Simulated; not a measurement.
## Se on W(100): change of the work function

Aim: the work function of W(100) at several coverages of Se (hollow site), and the dipole that each adsorbate carries.

Method: plane-wave DFT, PBE, built-in PAW.

## Step 1: The starting structure

The cell holds 5 atoms: 5 W. Cell: a = 3.160 Å, b = 3.160 Å, c = 24.320 Å, α = 90.0°, β = 90.0°, γ = 90.0°. Vacuum lies along c.

## Step 2: The clean slab

The bare slab comes first, as the zero from which every change is counted. The two lowest layers are held at bulk places and the upper ones relax. The dipole correction removes the false field that a one-sided slab makes across the periodic vacuum, so each face gets a flat vacuum level of its own.

Contents of input.yaml:

```yaml
crystal:
  lattice:
    - [3.16, 0.0, 0.0]
    - [0.0, 3.16, 0.0]
    - [0.0, 0.0, 24.32]
  atoms:
    - { symbol: W, position: [0.0, 0.0, 0.3700657895] }
    - { symbol: W, position: [0.5, 0.5, 0.4350328947] }
    - { symbol: W, position: [0.0, 0.0, 0.5] }
    - { symbol: W, position: [0.5, 0.5, 0.5649671053] }
    - { symbol: W, position: [0.0, 0.0, 0.6299342105] }
kpoints:
  mp_grid: { grid: [12, 12, 1] }
hamiltonian:
  xc: pbe
scf:
  occupations: { method: fermi_dirac, width: 0.1 }
  convergence: { dr2_threshold: 1.0e-08 }
efield:
  axis: 3
  dipole_correction: true
  ramp_position: 0.97
  ramp_width: 0.06
relax:
  f_tol: 0.02
  max_steps: 60
  constraints: [{ sites: [0, 1] }]
output:
  write_potential: true
  write_density: true
  volumetric_format: npy
```

Started as:

```
> dft run input.yaml --threads 4 --pin off --max-ram 16384MiB --backend cpu --events-out ev --progress --plain --runs-dir out
```

Numbers of over 12 decimals in the logs are rounded to 6 here.

The program printed:

```text
Engine: dft, aarch64-unknown-linux-gnu
Pseudopotentials: kind: paw
Pseudopotential: W, paw, valence charge 14, recommended cutoff 420 eV (normal), W.paw
Functional definition: PBE
  parameter kappa = 0.804
  parameter beta = 0.066725
  exchange = pbe_x(kappa = kappa, mu = beta*pi^2/3)
  correlation = pbe_c(beta = beta)
Crystal: 5 atoms, lattice volume = 242.850 Å³
Basis set: ecut = 420 eV, 4785 PW (Γ), exchange–correlation on 48×48×360 points (8 copies of the dense FFT grid, shifted against one another)
Bands: 42, of which v1, the nominal top of the filled ones, is band 35 counted from 1 (34 counted from 0)
Symmetry: 8 space group operations
k-points: 28 of 144
Non-local potential: W, projectors of the file, l = 0: 3, l = 1: 2, l = 2: 2, l = 3: 1
PAW form: soft (Blöchl's): semilocal exchange-correlation on the pseudo side does not see the compensation charge
PAW one-centre angular grid: W, 590 points (default); XC on 64 Gauss nodes
Initial density: superposition of atomic densities (neutral atoms: chi_scale 0, normalization atom), corrected by the library's trained network
Initial wavefunctions: pseudopotential atomic-orbital guess
Functional: x = pbe(κ = 0.804, μ = 0.219515), c = pbe(β = 0.066725)
SCF iter   1: F=—  HF=-51918.951096 eV  |F-HF|=—  |Δ(HF+E_count)|=         —  Δρ=5.95e-3  dr2=2.55e-1  ethr=1.77e-3  p=0.000 e·Å  D=6.81e-15 V/Å  ΔV_dip=-0.00 eV  dr2_dipole=1.36e-7  V_vac-E_F(+/−)=4.35/4.35 eV  ⟨swp⟩=8.6  Hψ=5700  notcnv=0
efield: sawtooth ramp at fractional position 0.9700 (set: `efield.ramp_position`, or a place that a band, a saddle search or an elastic batch's reference lends), width 0.0600; the density the first Hamiltonian is built on has a dipole p = 0.000 e·Å; the dipole correction subtracts the counter field D = 6.81e-15 V/Å, which shifts the + side's vacuum level by -0.00 eV against the − side's; the planar-averaged density in the ramp window peaks in size at 1.3e-5 e/Å³
preconditioner: auto → LDOS  [metal: Δε(μ)=0.012 eV  Ē_g=4.218 eV  σ=0.100 eV  W_gap=0.03  n_scr=44 (ndim 8)  ℏωp=13.1 eV  f_vac=0.578  D(μ)=6.08/eV (n_scr^D=36)  β→1.0]
SCF iter   2: F=—  HF=-51918.934199 eV  |F-HF|=—  |Δ(HF+E_count)|=   1.69e-2  Δρ=4.40e-3  dr2=1.09e-1  ethr=3.64e-4  p=0.000 e·Å  D=4.17e-6 V/Å  ΔV_dip=-0.00 eV  dr2_dipole=3.08e-7  V_vac-E_F(+/−)=4.26/4.26 eV  ⟨swp⟩=2.3  Hψ=2028  notcnv=0
SCF iter   3: F=—  HF=-51918.923002 eV  |F-HF|=—  |Δ(HF+E_count)|=   1.12e-2  Δρ=1.09e-3  dr2=7.42e-3  ethr=1.56e-4  p=0.000 e·Å  D=2.29e-6 V/Å  ΔV_dip=-0.00 eV  dr2_dipole=1.82e-8  V_vac-E_F(+/−)=4.26/4.26 eV  ⟨swp⟩=2.0  Hψ=1782  notcnv=0
SCF iter   4: F=—  HF=-51918.923165 eV  |F-HF|=—  |Δ(HF+E_count)|=   1.63e-4  Δρ=3.17e-4  dr2=3.30e-4  ethr=1.06e-5  p=0.000 e·Å  D=1.72e-6 V/Å  ΔV_dip=-0.00 eV  dr2_dipole=1.10e-9  V_vac-E_F(+/−)=4.24/4.24 eV  ⟨swp⟩=2.3  Hψ=1596  notcnv=0
SCF iter   5: F=—  HF=-51918.923261 eV  |F-HF|=—  |Δ(HF+E_count)|=   9.64e-5  Δρ=1.24e-4  dr2=3.15e-5  ethr=4.72e-7  p=0.000 e·Å  D=1.00e-6 V/Å  ΔV_dip=-0.00 eV  dr2_dipole=1.38e-10  V_vac-E_F(+/−)=4.23/4.23 eV  ⟨swp⟩=3.1  Hψ=2006  notcnv=0
SCF iter   6: F=—  HF=-51918.923293 eV  |F-HF|=—  |Δ(HF+E_count)|=   3.16e-5  Δρ=4.17e-5  dr2=4.78e-6  ethr=4.50e-8  p=0.000 e·Å  D=1.96e-7 V/Å  ΔV_dip=-0.00 eV  dr2_dipole=5.97e-16  V_vac-E_F(+/−)=4.23/4.23 eV  ⟨swp⟩=2.6  Hψ=2033  notcnv=0
SCF iter   7: F=—  HF=-51918.923579 eV  |F-HF|=—  |Δ(HF+E_count)|=   2.87e-4  Δρ=1.09e-5  dr2=2.41e-7  ethr=6.83e-9  p=0.000 e·Å  D=5.72e-8 V/Å  ΔV_dip=-0.00 eV  dr2_dipole=9.73e-12  V_vac-E_F(+/−)=4.23/4.23 eV  ⟨swp⟩=3.0  Hψ=2273  notcnv=0
SCF iter   8: F=—  HF=-51918.923580 eV  |F-HF|=—  |Δ(HF+E_count)|=   8.23e-7  Δρ=2.94e-6  dr2=3.54e-8  ethr=3.44e-10  p=-0.000 e·Å  D=-2.19e-9 V/Å  ΔV_dip=0.00 eV  dr2_dipole=1.09e-13  V_vac-E_F(+/−)=4.23/4.23 eV  ⟨swp⟩=3.1  Hψ=2343  notcnv=0
SCF iter   9: F=-51918.923580 eV  HF=-51918.923580 eV  |F-HF|=8.37e-9  |Δ(HF+E_count)|=   5.98e-8  Δρ=8.67e-7  dr2=5.35e-9  ethr=1.43e-11  p=-0.000 e·Å  D=-1.94e-8 V/Å  ΔV_dip=0.00 eV  dr2_dipole=1.47e-12  V_vac-E_F(+/−)=4.23/4.23 eV  ⟨swp⟩=11.4  Hψ=8999  notcnv=0
SCF 1 converged in 9 iterations: F = -51918.923580 eV  dr2 = 5.35e-9
  greatest PAW one-centre occupation: 1.000 electrons in one spin orbital (limit 2), on the W atom at site 0 (counted from 0), in its partial waves of l = 0
relax step   1: F+E_penalty+E_count = -51918.92358024 eV  Δ(F+E_penalty+E_count) = +0.000e0 eV  max|allowed force component| = 1.592e0 eV/Å  Δτ_max = 0.0000 Å  (9 SCF iters, accepted)
Initial density: handed on by an earlier stage of this run
Initial wavefunctions: those handed on with the density
SCF iter   1: F=—  HF=-51918.860680 eV  |F-HF|=—  |Δ(HF+E_count)|=         —  Δρ=1.54e-2  dr2=6.16e0  ethr=3.10e-3  p=-0.000 e·Å  D=-1.58e-7 V/Å  ΔV_dip=0.00 eV  dr2_dipole=1.87e0  V_vac-E_F(+/−)=4.30/4.30 eV  ⟨swp⟩=6.5  Hψ=3751  notcnv=0
efield: sawtooth ramp at fractional position 0.9700 (set: `efield.ramp_position`, or a place that a band, a saddle search or an elastic batch's reference lends), width 0.0600; the density the first Hamiltonian is built on has a dipole p = -0.000 e·Å; the dipole correction subtracts the counter field D = -1.58e-7 V/Å, which shifts the + side's vacuum level by +0.00 eV against the − side's; the planar-averaged density in the ramp window peaks in size at 1.5e-6 e/Å³
preconditioner: auto → LDOS  [metal: Δε(μ)=0.006 eV  Ē_g=4.379 eV  σ=0.100 eV  W_gap=0.01  n_scr=44 (ndim 8)  ℏωp=13.1 eV  f_vac=0.587  D(μ)=5.24/eV (n_scr^D=14)  β→1.0]
SCF iter   2: F=—  HF=-51918.713984 eV  |F-HF|=—  |Δ(HF+E_count)|=   1.47e-1  Δρ=5.16e-3  dr2=4.47e-1  ethr=3.10e-3  p=0.010 e·Å  D=7.11e-3 V/Å  ΔV_dip=-0.17 eV  dr2_dipole=4.53e-2  V_vac-E_F(+/−)=4.02/4.20 eV  ⟨swp⟩=2.5  Hψ=1825  notcnv=0
SCF iter   3: F=—  HF=-51918.691290 eV  |F-HF|=—  |Δ(HF+E_count)|=   2.27e-2  Δρ=2.17e-3  dr2=7.74e-2  ethr=6.38e-4  p=0.001 e·Å  D=9.34e-4 V/Å  ΔV_dip=-0.02 eV  dr2_dipole=4.37e-3  V_vac-E_F(+/−)=4.21/4.23 eV  ⟨swp⟩=2.5  Hψ=1825  notcnv=0
SCF iter   4: F=—  HF=-51918.684666 eV  |F-HF|=—  |Δ(HF+E_count)|=   6.62e-3  Δρ=4.62e-4  dr2=2.96e-3  ethr=1.11e-4  p=0.004 e·Å  D=2.87e-3 V/Å  ΔV_dip=-0.07 eV  dr2_dipole=7.96e-4  V_vac-E_F(+/−)=4.16/4.23 eV  ⟨swp⟩=2.2  Hψ=1741  notcnv=0
SCF iter   5: F=—  HF=-51918.684365 eV  |F-HF|=—  |Δ(HF+E_count)|=   3.01e-4  Δρ=1.49e-4  dr2=1.60e-4  ethr=4.23e-6  p=0.004 e·Å  D=3.15e-3 V/Å  ΔV_dip=-0.08 eV  dr2_dipole=3.00e-6  V_vac-E_F(+/−)=4.15/4.23 eV  ⟨swp⟩=2.4  Hψ=1933  notcnv=0
[...]
SCF iter   6: F=—  HF=-51919.034438 eV  |F-HF|=—  |Δ(HF+E_count)|=   2.45e-6  Δρ=3.86e-5  dr2=9.60e-6  ethr=8.13e-8  p=0.007 e·Å  D=5.01e-3 V/Å  ΔV_dip=-0.12 eV  dr2_dipole=2.38e-6  V_vac-E_F(+/−)=4.13/4.25 eV  ⟨swp⟩=2.0  Hψ=1754  notcnv=0
SCF iter   7: F=—  HF=-51919.034732 eV  |F-HF|=—  |Δ(HF+E_count)|=   2.94e-4  Δρ=1.68e-5  dr2=1.14e-6  ethr=1.37e-8  p=0.006 e·Å  D=4.83e-3 V/Å  ΔV_dip=-0.12 eV  dr2_dipole=2.79e-7  V_vac-E_F(+/−)=4.13/4.25 eV  ⟨swp⟩=2.3  Hψ=1674  notcnv=0
SCF iter   8: F=—  HF=-51919.034732 eV  |F-HF|=—  |Δ(HF+E_count)|=   3.20e-7  Δρ=6.21e-6  dr2=1.03e-7  ethr=1.62e-9  p=0.006 e·Å  D=4.79e-3 V/Å  ΔV_dip=-0.12 eV  dr2_dipole=1.66e-10  V_vac-E_F(+/−)=4.13/4.25 eV  ⟨swp⟩=2.5  Hψ=1992  notcnv=0
SCF iter   9: F=—  HF=-51919.034733 eV  |F-HF|=—  |Δ(HF+E_count)|=   1.32e-7  Δρ=2.55e-6  dr2=3.68e-8  ethr=1.43e-11  p=0.006 e·Å  D=4.77e-3 V/Å  ΔV_dip=-0.12 eV  dr2_dipole=6.24e-10  V_vac-E_F(+/−)=4.13/4.25 eV  ⟨swp⟩=12.2  Hψ=9836  notcnv=0
SCF iter  10: F=-51919.034733 eV  HF=-51919.034733 eV  |F-HF|=8.15e-9  |Δ(HF+E_count)|=   8.21e-9  Δρ=7.82e-7  dr2=2.91e-9  ethr=1.43e-11  p=0.006 e·Å  D=4.77e-3 V/Å  ΔV_dip=-0.12 eV  dr2_dipole=2.47e-11  V_vac-E_F(+/−)=4.13/4.25 eV  ⟨swp⟩=9.2  Hψ=8766  notcnv=0
SCF 3 converged in 10 iterations: F = -51919.034733 eV  dr2 = 2.91e-9
relax step   3: F+E_penalty+E_count = -51919.03473260 eV  Δ(F+E_penalty+E_count) = -1.112e-1 eV  max|allowed force component| = 2.016e-1 eV/Å  Δτ_max = 0.0990 Å  (10 SCF iters, accepted)
SCF iter   1: F=—  HF=-51919.036582 eV  |F-HF|=—  |Δ(HF+E_count)|=         —  Δρ=7.31e-4  dr2=7.74e-3  ethr=3.62e-4  p=0.006 e·Å  D=4.77e-3 V/Å  ΔV_dip=-0.12 eV  dr2_dipole=1.41e-3  V_vac-E_F(+/−)=4.13/4.25 eV  ⟨swp⟩=1.9  Hψ=1723  notcnv=0
efield: sawtooth ramp at fractional position 0.9700 (set: `efield.ramp_position`, or a place that a band, a saddle search or an elastic batch's reference lends), width 0.0600; the density the first Hamiltonian is built on has a dipole p = 0.006 e·Å; the dipole correction subtracts the counter field D = 4.77e-3 V/Å, which shifts the + side's vacuum level by -0.12 eV against the − side's; the planar-averaged density in the ramp window peaks in size at 2.1e-6 e/Å³
preconditioner: auto → LDOS  [metal: Δε(μ)=0.017 eV  Ē_g=4.256 eV  σ=0.100 eV  W_gap=0.04  n_scr=44 (ndim 8)  ℏωp=13.1 eV  f_vac=0.581  D(μ)=6.09/eV (n_scr^D=36)  β→1.0]
SCF iter   2: F=—  HF=-51919.036463 eV  |F-HF|=—  |Δ(HF+E_count)|=   1.19e-4  Δρ=4.41e-4  dr2=2.28e-3  ethr=1.11e-5  p=0.006 e·Å  D=4.44e-3 V/Å  ΔV_dip=-0.11 eV  dr2_dipole=2.62e-5  V_vac-E_F(+/−)=4.14/4.25 eV  ⟨swp⟩=2.0  Hψ=1771  notcnv=0
SCF iter   3: F=—  HF=-51919.036284 eV  |F-HF|=—  |Δ(HF+E_count)|=   1.79e-4  Δρ=1.27e-4  dr2=1.73e-4  ethr=3.26e-6  p=0.006 e·Å  D=4.65e-3 V/Å  ΔV_dip=-0.11 eV  dr2_dipole=2.42e-8  V_vac-E_F(+/−)=4.14/4.25 eV  ⟨swp⟩=2.1  Hψ=1634  notcnv=0
SCF iter   4: F=—  HF=-51919.036259 eV  |F-HF|=—  |Δ(HF+E_count)|=   2.49e-5  Δρ=2.81e-5  dr2=2.75e-6  ethr=2.47e-7  p=0.006 e·Å  D=4.59e-3 V/Å  ΔV_dip=-0.11 eV  dr2_dipole=2.07e-8  V_vac-E_F(+/−)=4.14/4.25 eV  ⟨swp⟩=3.1  Hψ=1945  notcnv=0
SCF iter   5: F=—  HF=-51919.036537 eV  |F-HF|=—  |Δ(HF+E_count)|=   2.78e-4  Δρ=1.20e-5  dr2=5.50e-7  ethr=3.93e-9  p=0.006 e·Å  D=4.56e-3 V/Å  ΔV_dip=-0.11 eV  dr2_dipole=7.15e-9  V_vac-E_F(+/−)=4.14/4.25 eV  ⟨swp⟩=2.9  Hψ=2276  notcnv=0
SCF iter   6: F=—  HF=-51919.036538 eV  |F-HF|=—  |Δ(HF+E_count)|=   4.48e-7  Δρ=5.04e-6  dr2=1.34e-7  ethr=7.85e-10  p=0.006 e·Å  D=4.56e-3 V/Å  ΔV_dip=-0.11 eV  dr2_dipole=2.24e-9  V_vac-E_F(+/−)=4.14/4.25 eV  ⟨swp⟩=2.3  Hψ=1805  notcnv=0
SCF iter   7: F=—  HF=-51919.036538 eV  |F-HF|=—  |Δ(HF+E_count)|=   1.56e-7  Δρ=1.69e-6  dr2=1.86e-8  ethr=1.91e-10  p=0.006 e·Å  D=4.56e-3 V/Å  ΔV_dip=-0.11 eV  dr2_dipole=2.72e-10  V_vac-E_F(+/−)=4.14/4.25 eV  ⟨swp⟩=2.4  Hψ=1669  notcnv=0
SCF iter   8: F=-51919.036538 eV  HF=-51919.036538 eV  |F-HF|=9.17e-10  |Δ(HF+E_count)|=   2.06e-8  Δρ=2.85e-7  dr2=4.76e-10  ethr=1.43e-11  p=0.006 e·Å  D=4.56e-3 V/Å  ΔV_dip=-0.11 eV  dr2_dipole=4.89e-11  V_vac-E_F(+/−)=4.14/4.25 eV  ⟨swp⟩=11.2  Hψ=8810  notcnv=0
SCF 4 converged in 8 iterations: F = -51919.036538 eV  dr2 = 4.76e-10
relax step   4: F+E_penalty+E_count = -51919.03653794 eV  Δ(F+E_penalty+E_count) = -1.805e-3 eV  max|allowed force component| = 1.013e-2 eV/Å  Δτ_max = 0.0132 Å  (8 SCF iters, accepted)
NSCF: frozen V_eff on 28 k-points
the band table was solved once a step of the walk had ended and its energy, with any forces and stress, was formed, with the checks that follow a solve (5706 applications of the Hamiltonian). They found nothing against the state; the energy, forces and stress were not computed again (output.eigenvalues in the input reference)
WARN: The output density's exchange-correlation potential varies sharply where the density is thin. Do not read a vacuum level from v_tot or v_xc, or from such a field of the output density. On a cell that repeats whose density bears no net charge and no dipole along the vacuum's axis use v_es (v_loc + v_h of the components); under efield.dipole_correction with no amplitude use v_es + v_field, which holds any externa [...]
SCF converged after 8 iterations
Free energy (F): -51919.036538 eV
Harris-Foulkes:  -51919.036538 eV  (|F-HF|=9.17e-10)
Internal energy: -51918.841452 eV  (E = F + TS)
E sigma→0 (E₀):  -51918.938995 eV
Entropy (-TS):   -0.195086 eV (-39.017 meV/atom)
Fermi energy:    4.625999 eV
Dipole field:    D = 0.004553 V/Å  (p = 0.006111 e·Å, saw-weighted, corrected)
Work function:   Φ+ = 4.1402 eV   Φ− = 4.2509 eV
Levels:          The Fermi level and band energies are counted from a zero that moves with the ramp; work functions are not
--- Per-component energies (eV) ---
  E_band       = -1645.874117
  E_kinetic    = 2239.392053
  E_local      = -86026.431704  (includes V_loc(G=0)·N_el)
  E_nonlocal   = 8.030762
  E_hartree    = 41971.393780
  E_xc         = -1327.462600
  E_vxc        = -1184.410986  (∫ρ·V_xc dr)
  E_paw        = -42812.968297  (= ΣΔE_a)
  E_vpaw       = -625.239658  (= ΣTr[D̂ρ^β])
  E_aug_tail   = -0.000292  (compensation charges beyond the density's cutoff)
  E_efield     = 0.000014  (sawtooth field / dipole correction)
  E_vefield    = 0.001484  (∫n·V_field dr)
  E_ewald      = 34029.204834
  E_smearing   = -0.195086  (= −TS)
  E_closure    = -0.000000  (closes the sum)
  Σ components = -51919.036538   (vs F -51919.036538, Δ=0.00e0)
--- Forces (eV/Å), atoms counted from 1 ---
  atom   1  W      0.00000000    -0.00000000     1.17619827
  atom   2  W     -0.00000000     0.00000000    -1.16365842
  atom   3  W      0.00000000     0.00000000     0.00643896
  atom   4  W     -0.00000000     0.00000000    -0.00883341
  atom   5  W     -0.00000000     0.00000000    -0.01013391
  max |Σ_I F_I| component: 1.15e-5 eV/Å
--- Band table (eV; the first three rows and the last of 28) ---
  k-point 0: bands = [... 31 lower, 3.9668, 3.9668, 4.2629, 4.3964, 4.5526, 4.7209, 4.7256, 4.7256, ... 3 higher]
  k-point 1: bands = [... 31 lower, 3.9951, 4.0760, 4.0848, 4.3099, 4.4402, 4.6657, 5.2346, 5.2855, ... 3 higher]
  k-point 2: bands = [... 31 lower, 3.8308, 3.8974, 3.9275, 4.0569, 4.7980, 5.0730, 5.4757, 5.6383, ... 3 higher]
  k-point 27: bands = [... 31 lower, 3.6812, 3.6812, 6.3929, 6.3929, 6.4506, 6.5904, 7.0051, 7.0051, ... 3 higher]
--- Relaxed structure (4 steps of the walk, 3 accepted, 0 SCFs on fresh bases) ---
  F+E_penalty+E_count = -51919.03653794 eV   max|allowed force component| = 1.013e-2 eV/Å
  atoms:
    - { symbol: W, position: [0.0, 0.0, 0.3700657895] }
    - { symbol: W, position: [0.500000, 0.500000, 0.435033] }
    - { symbol: W, position: [0, 0, 0.499966] }
    - { symbol: W, position: [0.500000, 0.500000, 0.567590] }
    - { symbol: W, position: [-5.274927382685451e-18, 0, 0.626407] }
```

Run time: 43 s. Hardware: 4 threads of Arm Neoverse V1, shared host; peak memory 0.63 GiB; 2.2 min of CPU time.

Step by step:

```
step  energy less that of the first step (eV)  largest force component (eV/Å)
   1                                   0.0000                          1.5923
   2                                   0.2389                          2.9711
   3                                  -0.1112                          0.2016
   4                                  -0.1130                          0.0101
```

Relaxation step 2 was tried and not accepted.

The run keeps the 8 symmetry operations that it works with, so distortions that break them were not tested.

The atoms that moved most (Å):

```
atom     dx     dy      dz  length
  W5  0.000  0.000  -0.086   0.086
  W4  0.000  0.000   0.064   0.064
```

Final coordinates:

```xyz
5
Lattice="3.1600 0.0000 0.0000 0.0000 3.1600 0.0000 0.0000 0.0000 24.3200" Properties=species:S:1:pos:R:3
W     0.0000    0.0000    9.0000
W     1.5800    1.5800   10.5800
W     0.0000    0.0000   12.1592
W     1.5800    1.5800   13.8038
W     0.0000    0.0000   15.2342
```

This step gave:

* energy at zero smearing: -51918.9390 eV
* work function, upper face: 4.140 eV
* work function, lower face: 4.251 eV
* dipole along the normal: 0.006111 e·Å
* step between the vacuum levels: -0.1107 eV

Running mean over 1.58 Å of the planar mean; the ramp of the sawtooth is left out. The electron's electrostatic potential energy less the Fermi level by z:

```
z (Å)  electron's electrostatic potential energy less the Fermi level (eV)
  3.0                                                                 4.25
  3.5                                                                 4.25
  4.0                                                                 4.25
  4.5                                                                 4.25
  5.0                                                                 4.24
  5.5                                                                 4.22
  6.0                                                                 4.16
  6.5                                                                 3.97
  7.0                                                                 3.41
  7.5                                                                 1.68
  8.0                                                                -2.58
  8.5                                                                -8.00
  9.0                                                                -11.3
  9.5                                                                -12.2
 10.0                                                                -12.4
 10.5                                                                -12.5
 11.0                                                                -12.6
 11.5                                                                -12.7
 12.0                                                                -12.6
 12.5                                                                -12.2
 13.0                                                                -12.0
 13.5                                                                -12.4
 14.0                                                                -13.4
 14.5                                                                -13.9
 15.0                                                                -13.0
 15.5                                                                -10.2
 16.0                                                                -5.21
 16.5                                                              -0.0115
 17.0                                                                 2.77
 17.5                                                                 3.68
 18.0                                                                 3.99
 18.5                                                                 4.09
 19.0                                                                 4.12
 19.5                                                                 4.13
 20.0                                                                 4.14
 20.5                                                                 4.14
 21.0                                                                 4.14
```

The relaxation took 4 steps and lowered the energy by 0.11 eV; the largest force on the free atoms ends at 0.010 eV/Å.

The work function of the upper face is 4.14 eV.

(Part 1 of 4 ends here.)

[Logs are printed without paths, hosts, clocks, repeated set-up lines and the standing remarks that a program may print on its own settings, such as how far it seeks lower states.]

[Hosts, paths, dates, database ids (printed as entryN), source tags and the programs' standing remarks are cut or masked in the printed files.]

[Maps of the electrostatic potential energy from the program leave out the sawtooth potential of an applied field or a dipole correction, so their vacuum need not be flat; planar profiles and work functions include it.]
